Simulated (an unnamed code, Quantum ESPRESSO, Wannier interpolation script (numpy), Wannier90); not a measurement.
# free-standing triangular Cr monolayer, spacing 2.867 A: anisotropy of the anomalous Hall effect, part 2 of 2

The moments of free-standing triangular Cr monolayer, spacing 2.867 A are set along different axes. Does the Hall vector follow them, and does its size change?

unnamed code; PBEsol, plane waves, spinors with spin–orbit coupling; Wannier interpolation.

So far. Step 4 (Sums over the zone): On the meshes from coarse to fine the spin Hall component z:xy at 200 K reads 0.150, 0.146 and 0.145 (hbar/e) e²/h. The last step changes it by about 1 %, so at the Fermi energy the sum has settled for this model. Step 5 (SCF on spinors, the unnamed code): The run ends ferromagnetic, in the typed pattern.

### Step 6. Overlaps and projections

Level of this step: PBEsol plane-wave DFT on spinors with spin-orbit coupling, norm-conserving fully relativistic potentials; Wannier functions (unnamed code).

The Wannier step is made anew for this run.

Trial orbitals: Cr 4s, Cr 4p and Cr 3d (18 spinor functions). The windows are counted from the Fermi energy of the run before: outer to 38.0 eV above it, frozen to 3.0 eV.

Input file input.yaml:

```yaml
crystal:
  lattice:
    - [2.867, 0.0, 0.0]
    - [-1.4335, 2.482895, 0.0]
    - [0.0, 0.0, 14.0]
  atoms:
    - { symbol: Cr, position: [0.0, 0.0, 0.5], spin: 2.5, spin_axis: [1.0, 0.0, 0.0] }
kpoints:
  mp_grid: { grid: [8, 8, 1] }
scf:
  occupations: { method: fermi_dirac, width: 0.05 }
  n_extra_bands: 14
  max_iter: 120
hamiltonian:
  xc: pbesol
  pseudopotentials: { kind: nc_fr }
magnetization:
  noncollinear: true
  spin_orbit: true
basis:
  ecutwfc: 1020.0
checkpoint:
  read: ck
  post_process_only: true
output:
  wannier:
    kmesh: [6, 6, 1]
    projections:
      - { species: Cr, l: s, shell: 4 }
      - { species: Cr, l: p, shell: 4 }
      - { species: Cr, l: d, shell: 3 }
    seedname: w
    disentanglement:
      window: [-6.67, 36.72]
      frozen_window: [-6.67, 1.72]
      conv_tol: 1.0e-07
      mix: 1.0
    minimise: true
    conv_tol: 1.0e-05
    max_iter: 1500
    write_tb: true
    ahc: { kmesh: [18, 18, 1], sigma_tolerance_s_per_cm: 10.0 }
```

Run with:

```sh
dft run input.yaml --threads 2 --pin off --max-ram 6144MiB --backend cpu --events-out ev --progress --plain --runs-dir out
```

Numbers of over 12 decimals in the logs are rounded to 6 here.

What it wrote:

```text
[...]
Cr: the file doesn't list 4p, so it is added from the neutral free atom
[...]
Crystal: 1 atoms, lattice volume = 99.658 Å³
Basis set: ecut = 1020 eV, 7399 PW (Γ)
Bands: 28, of which v1, the nominal top of the filled ones, is band 14 counted from 1 (13 counted from 0)
Symmetry: 4 space group operations + 4 with time reversal
[...]
k-points: 21 of 64
[...]
k-point 20: bands = [... 10 lower, -3.0056, -2.1296, -1.8680, -0.7354, -0.4343, 0.3892, 0.5618, 1.6694, ... 10 higher]
[...]
WARN: <dir> 20 periodic images of 16 elements of H(R) lie 4.88e-4 to 1.95e-3 Å beyond their element's nearest image, near the 9.77e-4 Å window within which an element is shared among its images; whether they share it moves the interpolated H(k) by 6.4e-3 eV (Frobenius norm, root mean square over the Brillouin zone); at the model's own mesh points H(k) does not change
[key lines of the parts left out:]
Magnetization: |M| = 4.5185 μB,  M = (+4.5185, -0.0000, +0.0000) μB
Free energy (F): -2416.129207 eV
Fermi energy:    -1.278925 eV
```

Elapsed: 7.5 min, on 2 threads of Arm Neoverse V2, shared host; peak memory 2.6 GiB; 15 min of CPU time.

Read from the output:

- gauge-invariant spread: 15.43 Å²
- total spread: 19.73 Å²
- line searches of the spread: 64
- subspace iterations: 60
- mean miss of frozen states between mesh points: 0.01197 eV

### Step 7. Interpolation on dense meshes

The script again builds its own model from the overlaps and sums it.

Input file berry.in:

```
seed = w
model = projections
fermi_energy = -1.27892
temperature = 200
threads = 2
electrons = 6
moments = 3.522 0.000 -0.000
meshes = 66 66 1  138 138 1  210 210 1
reduce_mesh = true
outer_window = -6.67 36.42
frozen_window = -6.67 1.72
subspace_iterations = 15
spread_steps = 150
start = atomic
broadening = 0.2
plane = -0.5 -0.5 -0.0  1 0 0  0 1 0
plane_points = 61
node_window = 0.2
node_mesh = 14
tight_binding_limit = true
bands_file = bands.tsv
path = 0 0 0  0.49999999 1.69e-08 0  0.33333332 0.33333336 0  0 0 0
check_window = 1.5
```

Run with:

```sh
python berry.py berry.in
```

What it wrote:

```text
Wannier interpolation of Berry-phase quantities

 bands 139, functions 18, k-points 36 (6 6 1), neighbours 8
 states in the outer window: 101 to 129; frozen: 9 to 12
 subspace: Omega_I = 15.3996 A^2 after 15 iterations; least singular value of the projections 7.36e-02; spread descent 150 steps; share on the trial orbitals 0.9480
 total spread 21.7595 A^2
   n      centre (A)                     spread (A^2)
   1    0.0791    0.0370    5.9691     1.5976
   2    0.0015   -0.1924    7.9913     1.5652
   3    0.0725    0.0360    8.0317     1.5969
   4   -0.0027   -0.1892    6.0068     1.5650
   5   -0.2851    0.0020    6.9884     1.9363
   6    0.0026   -0.0024    7.0109     2.0185
[...]
sums are averaged over 8 operations of the point group (4 with time reversal)
 Fermi level of the model for 6 electrons at 200 K: -1.3193 eV (-40 meV from the typed one)

 bands on the path within 1.5 eV of the Fermi level: miss against the run's own, r.m.s. 13.3 meV, largest 80 meV (499 levels)
 model ready after 6 s

 anomalous Hall conductivity at the Fermi level (S/cm)
   mesh            T = 0: yz          zx          xy    |  T: yz          zx          xy       seconds   points summed
   66   66    1         -0.6         0.0         0.0  |        -0.6         0.0         0.0       1.1      4356
  138  138    1         -0.6         0.0         0.0  |        -0.6         0.0         0.0       1.3      5184
  210  210    1         -0.6         0.0         0.0  |        -0.6         0.0         0.0       2.8     11664
 mesh 66 66 1: spin Hall z:xy x:yz y:zx     -56.9       0.4       0.5; orbital     583.8      29.8     -70.7; Nernst   0.000   0.000   0.000
 mesh 138 138 1: spin Hall z:xy x:yz y:zx     -53.0       0.4       0.4; orbital     591.5      29.8     -68.1; Nernst   0.000   0.000   0.000
 mesh 210 210 1: spin Hall z:xy x:yz y:zx     -53.4       0.4       0.4; orbital     589.5      29.8     -69.8; Nernst   0.000   0.000   0.000
 without the off-diagonal position elements, mesh 138 138 1, at T:         0.0         0.0         0.0
 largest part removed by the averaging on the shifted mesh 66 66 1 (noise of model and mesh): ahc 0, shc 5, ohc 8

 at the Fermi level, T = 200 K: states below 6.000, density of states 0.914 /eV a cell
[...]
plasma energies xx yy zz (eV):    2.838    2.849    0.000
 spin moment of the model (muB):    4.535    0.000    0.000
 orbital moment about the atoms (muB):  -0.0112   0.0000   0.0000
 spin Hall conductivity ((hbar/e) S/cm); rows current, columns field
   x         0.0        0.0        0.0
             0.0        0.0        0.4
             0.0        0.1        0.0
   y         0.0        0.0       -1.1
             0.0        0.0        0.0
             0.4        0.0        0.0
   z         0.0      -53.4        0.0
            60.2        0.0        0.0
             0.0        0.0        0.0
 orbital (atom-centred) Hall conductivity ((hbar/e) S/cm); rows current, columns field
   x         0.0        0.0        0.0
             0.0        0.0       29.8
             0.0       77.9        0.0
   y         0.0        0.0      -27.0
             0.0        0.0        0.0
           -69.8        0.0        0.0
   z         0.0      589.5        0.0
          -592.6        0.0        0.0
             0.0        0.0        0.0
[...]
curvature map on 61 x 61 points: largest |Omega| x y z (A^2)        0.3        0.2        0.8

 touching points of neighbouring bands within 0.2 eV: 1 found (0 s; the search isn't exhaustive)
    k (fractional)              lower band  E-EF (eV)  Chern number
  -0.0003   0.0001   0.0000        7      -0.077 line or unresolved

 done after 12 s
```

It took 13 s on 2 threads; peak memory 0.45 GiB; 19 s of CPU time.

Counting electrons on the dense mesh moves the Fermi energy by -40 meV from the typed one; the mesh and smearing of the self-consistent run and the miss of the model all enter. All sums of the script use the moved value.

The model follows the run's bands within 1.5 eV of the Fermi energy to 13 meV r.m.s. and 80 meV at worst, inside the 50 and 400 meV that were set as limits.

The magnetic point group allows no Hall current in the plane, so the Hall and Nernst sums vanish at every filling.

### Step 8. Side by side

```
                          run  Hall conductance, xy (e²/h)  miss along the path near the Fermi energy, r.m.s. (eV)  core-minutes
spin along (0.00, 0.00, 1.00)                       -0.342                                                  0.0137             -
spin along (1.00, 0.00, 0.00)                            0                                                  0.0133            17
```

### Step 9. Results

| Property | Result |
| --- | --- |
| Hall conductance, xy, spin along (0.00, 0.00, 1.00) | -0.342 e²/h |
| Hall conductance, xy, spin along (1.00, 0.00, 0.00) | 0 e²/h |

**Reading.** The sheet's Hall conductance is -0.342 e²/h with the spin along the normal and 0 e²/h with it in the plane, where the symmetry of this direction forbids it at every filling. The key l_leaves_out is set in some of the runs alone, so the orbital Hall values in their logs rest on different operators. The free energy is lowest for spin along (0.00, 0.00, 1.00), by 0.18 meV a cell; on these meshes that difference is a rough guide at best. Only the intrinsic part is computed; wherever there are carriers, scattering adds side-jump and skew parts of either sign. The typed magnetic state was kept; it was not shown to be the lowest, and a real sample may order otherwise. The atoms were not relaxed.

[Logs and program files are shortened in this print: banners, set-up blocks, solver, clock and traceback lines can be left out without a mark of their own.]

[Logs are printed without paths, hosts, clocks, repeated set-up lines and the standing remarks that a program may print on its own settings, such as how far it seeks lower states.]

[Hosts, paths, dates, database ids (printed as entryN), source tags and the programs' standing remarks are cut or masked in the printed files.]

[Where a cell is said to come from a database of computed structures, the database is the Materials Project.]

[Lattice constants of own cells that a recipe calls measured were typed without a cited source.]

[This study's Quantum ESPRESSO runs used version 7.5.]
